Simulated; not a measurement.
# Calculated records

Some values are withheld and marked by numbers in brackets.

```xyz
9
Lattice="3.550 -2.510 0.000 3.550 2.510 0.000 0.000 0.000 46.397" Properties=species:S:1:pos:R:3 subject="How Ba(110) screens a field" method="plane-wave DFT, PBE, built-in PAW (and 1 further level or step)" program="unnamed code" settings_of_one_run="cutoff 420 eV, 12×12×1 k-mesh, smearing width 0.1 eV, metal Ba, face 110, 9 layers" cost="8 runs, 14 min in all on 4 threads of Arm Neoverse V2, shared host (the runs of this entry)" notes="The program’s warnings: xc potential rough in thin density. The atoms are held at bulk positions with the tabulated experimental lattice constant." work_function="2.44 eV" image_plane_upper_face="[1]" induced_electrons_on_the_upper_face_over_eps_0e="-0.995" equivalent_conductor_thickness_p_eps_0ae="34.2 Å" inner_field_over_outer_field="5.2e-5"
Ba    0.000    0.000    9.000
Ba    3.550    0.000   12.550
Ba    0.000    0.000   16.099
Ba    3.550    0.000   19.649
Ba    0.000    0.000   23.199
Ba    3.550    0.000   26.748
Ba    0.000    0.000   30.298
Ba    3.550    0.000   33.848
Ba    0.000    0.000   37.397
```

Q: Give the missing entries.

[1] image plane, upper face (Ba(110)): 2.90 Å. The induced charge has its centre 2.90 Å outside the outermost atoms; this is the plane from which a capacitor's gap or an image potential counts.

[Logs are printed without paths, hosts, clocks, repeated set-up lines and the standing remarks that a program may print on its own settings, such as how far it seeks lower states.]

[Hosts, paths, dates, database ids (printed as entryN), source tags and the programs' standing remarks are cut or masked in the printed files.]

[Maps of the electrostatic potential energy from the program leave out the sawtooth potential of an applied field or a dipole correction, so their vacuum need not be flat; planar profiles and work functions include it.]
